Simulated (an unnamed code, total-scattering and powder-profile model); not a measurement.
## Local structure from G(r)

The sample is crystalline NaRh. Simulated PDF in the usual small-box form: Gaussian pair peaks weighted by bi bj/⟨b⟩² (atomic numbers for X-rays), the baseline −4πρ₀r, resolution damping and a Fourier cut at Qmax. Settings: X-ray weights (bi = Z), Uiso Rh 0.0105, Na 0.0141 Å², Qmax 30 Å⁻¹, Qdamp 0.03 Å⁻¹, Qbroad 0 Å⁻¹, δ₂ 2.5 Å², r up to 10.0 Å.

```
r (Å)  G (Å⁻²)
 0.90    -0.68
 1.05    -0.79
 1.20    -0.91
 1.35    -1.02
 1.50    -1.13
 1.65    -1.24
 1.80    -1.36
 1.95    -1.47
 2.10    -1.58
 2.25    -1.69
 2.40    -1.72
 2.55    -0.04
 2.70     6.77
 2.85     8.18
 3.00     3.01
 3.15    -0.75
 3.30    -2.30
 3.45    -2.58
 3.60    -2.69
 3.75    -2.57
 3.90    -1.56
 4.05    -0.49
 4.20    -1.53
 4.35    -2.88
 4.50    -2.77
 4.65     0.19
 4.80     4.82
 4.95     4.33
 5.10    -0.17
 5.25    -2.68
 5.40    -0.86
 5.55     3.70
 5.70     5.79
 5.85     1.45
 6.00    -2.72
 6.15    -2.39
 6.30    -1.57
 6.45    -3.00
 6.60    -3.82
 6.75    -1.16
 6.90     2.66
 7.05     1.41
 7.20     2.22
 7.35     7.52
 7.50     5.98
 7.65    -0.55
 7.80    -4.19
 7.95    -4.96
 8.10    -3.68
 8.25    -1.64
 8.40    -1.64
 8.55    -1.79
 8.70     2.05
 8.85     6.26
 9.00     2.07
 9.15    -2.89
 9.30    -3.23
 9.45    -1.62
 9.60     0.76
 9.75     1.16
 9.90     1.34
```

**Question.** Assign the peaks at low r and give the coordination.

| maximum (Å) | G (Å⁻²) | heaviest pairs near it |
| --- | --- | --- |
| 2.79 | 9.1 | Rh–Rh 2.769 Å, 6 per Rh on average |
| 4.06 | -0.5 | Rh–Na 4.062 Å, 6 per Rh on average |

Weights bi bj/⟨b⟩² an atom pair: Rh–Rh 2.58, Rh–Na 0.63, Na–Na 0.15.

Further pairs under 3.3 Å, not among the heaviest above: Na–Na 2.769 Å, 6 per Na; Rh–Na 2.972 Å, 6 per Rh.

Below the shortest distance G follows −4πρ₀r with ρ₀ = 0.0601 Å⁻³, a slope of -0.755 Å⁻³. The cut at Qmax adds ripples of period 2π/Qmax = 0.21 Å.

The structure:

Space group P-6m2 (no. 187), a = 2.7690 Å, c = 5.0111 Å.

| site | atom | x | y | z |
| --- | --- | --- | --- | --- |
| 1e | Rh | 2/3 | 1/3 | 0 |
| 1b | Na | 0 | 0 | 1/2 |

The structure is made up (other elements in a known structure type) and was relaxed with DFT (PBE) in that symmetry; it need not be stable.

Measured cost: 4.7 s on 4 threads of Arm Neoverse V2, shared host (unnamed code, cell relaxation, PBE, NaRh, 2 atoms, k-mesh 10×10×6, cutoff 420 eV).

[Logs are printed without paths, hosts, clocks, repeated set-up lines and the standing remarks that a program may print on its own settings, such as how far it seeks lower states.]

[A formula made up here can match a known compound.]
